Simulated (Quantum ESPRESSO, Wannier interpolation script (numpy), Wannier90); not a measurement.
# 1T CrTe2 monolayer: intrinsic Hall effects, part 3 of 3

How large a transverse current does the Berry curvature of 1T CrTe2 monolayer drive, and how does it follow the filling?

Quantum ESPRESSO and Wannier90; PBE, plane waves, spinors with spin–orbit coupling; Wannier interpolation.

So far. Step 3 (Relaxation): Over 5 geometries the lattice constant goes from 3.723 to 3.717 Å and the thickness between the outer atoms from 3.33 to 3.31 Å; the total force ends at 5.0e-4 eV/Å. Step 4 (SCF on spinors): The run ends ferromagnetic, in the typed pattern.

## (11) Berry-phase sums

Level of this step: Wannier interpolation of PBE plane-wave DFT on spinors with spin-orbit coupling, PseudoDojo norm-conserving fully relativistic potentials; rigid bands, intrinsic parts; majority spin along the axis (Wannier interpolation script (numpy)).

The Berry curvature peaks sharply where spin–orbit coupling splits states near the Fermi energy, so the sum is repeated on finer meshes, and a temperature smooths the occupation step.

A script takes Wannier90's subspace and gauge as they are, with no iterations of its own, and reads the exact spin matrices. Pairs of states closer than 0.02 eV are damped in the spin and orbital sums (the key broadening serves the optics alone). Meshes are rounded to multiples of the Wannier mesh, and the results are averaged over the point group, which imposes its zeros and equalities. The cell holds 16.2 Å along the normal, vacuum included. Logs give S/cm of that cell; tables and results give the sheet's conductance, and components with a current or field along the normal have no meaning. The axis is that of the majority spin, which the programs print as a positive magnetization.

Input file berry.in:

```
seed = w
model = wannier90
reduce_mesh = true
fermi_energy = 1.05429
temperature = 100
threads = 4
electrons = 18
moments = -0.000 -0.000 2.742  0.000 -0.000 -0.167  0.000 -0.000 -0.167
meshes = 52 52 1  108 108 1  164 164 1
outer_window = -11.18 19.27
frozen_window = -11.18 4.05
broadening = 0.05
plane = -0.5 -0.5 -0.0  1 0 0  0 1 0
plane_points = 61
node_window = 0.2
node_mesh = 14
```

On the command line:

```bash
> python berry.py berry.in
```

The program printed:

```text
Wannier interpolation of Berry-phase quantities

 bands 94, functions 28, k-points 16 (4 4 1), neighbours 8
 states in the outer window: 80 to 93; frozen: 23 to 25
 subspace: Omega_I = 35.4630 A^2 [...]; least singular value of the projections 3.79e-01; [...]; share on the trial orbitals 0.9482
 total spread 42.7785 A^2
   n      centre (A)                     spread (A^2)
   1    0.0000    0.0000    8.1000     2.5919
   2    0.0000    0.0000    8.1000     2.7493
   3    0.0000    0.0000    8.1000     0.7992
   4    0.0000    0.0000    8.1000     1.2957
   5    0.0000    0.0000    8.1000     0.8381
   6    0.0000    0.0000    8.1000     1.0666
[...]
sums are averaged over 12 operations of the point group (6 with time reversal)
 Fermi level of the model for 18 electrons at 100 K: 1.0799 eV (+26 meV from the typed one)
 model ready after 1 s

 anomalous Hall conductivity at the Fermi level (S/cm)
   mesh            T = 0: yz          zx          xy    |  T: yz          zx          xy       seconds   points summed
   52   52    1          0.0         0.0        35.6  |         0.0         0.0        33.7       1.2      2704
  108  108    1          0.0         0.0        36.7  |         0.0         0.0        30.8       0.6      1200
  164  164    1          0.0         0.0        32.2  |         0.0         0.0        28.8       1.1      2576
 mesh 52 52 1: spin Hall z:xy x:yz y:zx      28.7       0.4      -1.8; orbital     310.2       7.7      70.9; Nernst   0.000   0.000   0.008
 mesh 108 108 1: spin Hall z:xy x:yz y:zx      28.7       0.4      -1.0; orbital     317.6       7.5      64.1; Nernst   0.000   0.000   0.021
 mesh 164 164 1: spin Hall z:xy x:yz y:zx      28.1       0.4      -1.0; orbital     317.5       7.5      63.9; Nernst   0.000   0.000  -0.010
 largest part removed by the averaging on the shifted mesh 52 52 1 (noise of model and mesh): ahc 0, shc 10, ohc 17

 at the Fermi level, T = 100 K: states below 18.000, density of states 1.434 /eV a cell
 anomalous Nernst conductivity yz zx xy (A/(m K)):     0.000     0.000    -0.010
 plasma energies xx yy zz (eV):    2.240    2.240    0.000
 spin moment of the model (muB):    0.000    0.000    2.514
 orbital moment about the atoms (muB):   0.0000   0.0000  -0.0144
 spin Hall conductivity ((hbar/e) S/cm); rows current, columns field
   x        38.8        0.0        0.0
             0.0      -38.8        0.4
             0.0        1.0        0.0
   y         0.0      -38.8       -0.4
           -38.8        0.0        0.0
            -1.0        0.0        0.0
   z         0.0       28.1        0.0
           -28.1        0.0        0.0
             0.0        0.0        0.0
 orbital (atom-centred) Hall conductivity ((hbar/e) S/cm); rows current, columns field
   x        91.4        0.0        0.0
             0.0      -91.4        7.5
             0.0      -63.9        0.0
   y         0.0      -91.4       -7.5
           -91.4        0.0        0.0
            63.9        0.0        0.0
   z         0.0      317.5        0.0
          -317.5        0.0        0.0
             0.0        0.0        0.0
[...]
curvature map on 61 x 61 points: largest |Omega| x y z (A^2)        0.7        0.8       43.8

 touching points of neighbouring bands within 0.2 eV: 0 found (0 s; the search isn't exhaustive)
    k (fractional)              lower band  E-EF (eV)  Chern number

 done after 6 s
```

Run time: 6.1 s. Hardware: 4 threads of Arm Neoverse V1, shared host; peak memory 0.15 GiB.

Counting electrons on the dense mesh moves the Fermi energy by +26 meV from the typed one; the mesh and smearing of the self-consistent run and the miss of the model all enter. All sums of the script use the moved value.

The model follows the run's bands within 1.5 eV of the Fermi energy to 30 meV r.m.s. and 126 meV at worst, inside the 50 and 400 meV that were set as limits.

On the meshes from coarse to fine the Hall conductance at 100 K reads 0.141, 0.129 and 0.121 e²/h. The value is small, and the last step changes it by about 0.008.

On the meshes from coarse to fine the spin Hall component z:xy at 100 K reads 0.120, 0.120 and 0.118 (hbar/e) e²/h. The value is small, and the last step changes it by about 0.003.

T = 100 K, mesh [164, 164, 1]. The anomalous Hall conductivity, xy by shift of the Fermi energy, zero at the neutral filling:

shift of the Fermi energy (eV), anomalous Hall conductivity, xy (e²/h) and a bar from the least value:
```
    -1.50       0.35 #############
    -1.40       0.84 ###############
    -1.35       0.99 ################
    -1.25       2.75 ########################
    -1.20       3.31 ###########################
    -1.10       3.92 ##############################
    -1.00      -0.29 ##########
    -0.95      -1.73 ###
    -0.85      -2.30 
    -0.75      -0.53 #########
    -0.70      -0.62 ########
    -0.60       1.71 ###################
    -0.55      -0.18 ##########
    -0.45      -0.56 ########
    -0.35      -0.45 #########
    -0.30       0.22 ############
    -0.20       0.29 ############
    -0.10       0.19 ############
    -0.05       0.14 ############
     0.00       0.12 ############
     0.05       0.15 ############
     0.10       0.20 ############
     0.20       0.28 ############
     0.30       0.31 #############
     0.35       0.30 #############
     0.45       0.31 #############
     0.55       0.30 #############
     0.60       0.29 #############
     0.70       0.24 ############
     0.75       0.18 ############
     0.85       0.04 ###########
     0.95      -0.14 ##########
     1.00      -0.30 ##########
     1.10      -0.53 #########
     1.20      -0.50 #########
     1.25      -0.53 #########
     1.35      -0.59 ########
     1.40      -0.64 ########
     1.50      -0.88 #######
```

T = 100 K, mesh [164, 164, 1]. Table of spin Hall conductivity, z:xy by shift of the Fermi energy, zero at the neutral filling:

```csv
shift of the Fermi energy (eV),"spin Hall conductivity, z:xy ((hbar/e) e²/h)"
-1.50,0.27
-1.40,0.133
-1.30,-0.721
-1.20,0.203
-1.10,0.792
-1.00,1.00
-0.90,-1.02
-0.80,0.361
-0.65,-0.267
-0.55,0.091
-0.45,0.557
-0.35,0.613
-0.25,0.234
-0.15,0.194
-0.05,0.133
0.00,0.118
0.05,0.105
0.15,0.095
0.25,0.105
0.35,0.155
0.45,0.18
0.55,0.185
0.65,0.181
0.80,0.154
0.90,0.115
1.00,0.004
1.10,-0.033
1.20,0
1.30,-0.058
1.40,-0.129
1.50,-0.058
```

Sign(Ω) log10(1 + |Ω|/Å²), Ω along z of the filled states over k along [1.0, 0.0, 0.0] and k along [0.0, 1.0, 0.0].

Ten even steps from '0' (-1.13) to '9' (0.79), each cell a mean:
```
555555555555555555555544555555
555555666665555555555555555555
555555677776655555555555555555
555555677777665555555555555555
556655666645666666655555555555
457766689655788777776545555554
557776794320023477777755555555
556776572210001225557775555555
556676660002443200266776555555
555566781004555540037766555555
555556694213555554123876545555
555545678321455555312496655555
555555667730045555400187665555
555555676662002344200066676655
555555577755522100012275677655
555555556777775320023497677755
455555545677777887556886667754
555555555556666666546666556655
555555555555555566777776555555
555555555555555556777776555555
555555555555555555566666555555
555555545555555555555545555555
```
Columns: k along [1.0, 0.0, 0.0] from -0.5 to 0.5; rows upwards: k along [0.0, 1.0, 0.0] from -0.5 to 0.5.

## (12) What came out

```yaml
state: ferromagnetic
anomalous_hall_conductivity_at_100_k_sigma_xy: 0.121 e²/h
anomalous_nernst_conductivity_at_100_k: -0.017 nA/K, in doubt
spin_hall_conductivity_z_xy_spin_current_field_at_100_k: 0.118 (hbar/e) e²/h
wannier_functions: 28, miss along the path 30 meV r.m.s. near the Fermi energy
```

At 100 K the intrinsic Hall conductivity of the sheet is 0.121 e²/h. The spin Hall conductivity z:xy is 0.118 (hbar/e) e²/h. In doubt: the Nernst value (not converged in the mesh; not checked against a second model). A shift of the Fermi energy by ±0.1 eV moves the largest component between 0.12 and 0.197 e²/h. The curvature on the map reaches about 44 Å². In the results only the spin Hall component with the spin along the moments is given; where spin–orbit splittings are small, it also hangs on the damping of close pairs (0.02 eV here). Only the intrinsic part is computed; wherever there are carriers, scattering adds side-jump and skew parts of either sign. The typed magnetic state was kept; it was not shown to be the lowest, and a real sample may order otherwise.

[Logs and program files are shortened in this print: banners, set-up blocks, solver, clock and traceback lines can be left out without a mark of their own.]

[Logs are printed without paths, hosts, clocks, repeated set-up lines and the standing remarks that a program may print on its own settings, such as how far it seeks lower states.]

[Hosts, paths, dates, database ids (printed as entryN), source tags and the programs' standing remarks are cut or masked in the printed files.]

[Where a cell is said to come from a database of computed structures, the database is the Materials Project.]

[Lattice constants of own cells that a recipe calls measured were typed without a cited source.]

[This study's Quantum ESPRESSO runs used version 7.5.]
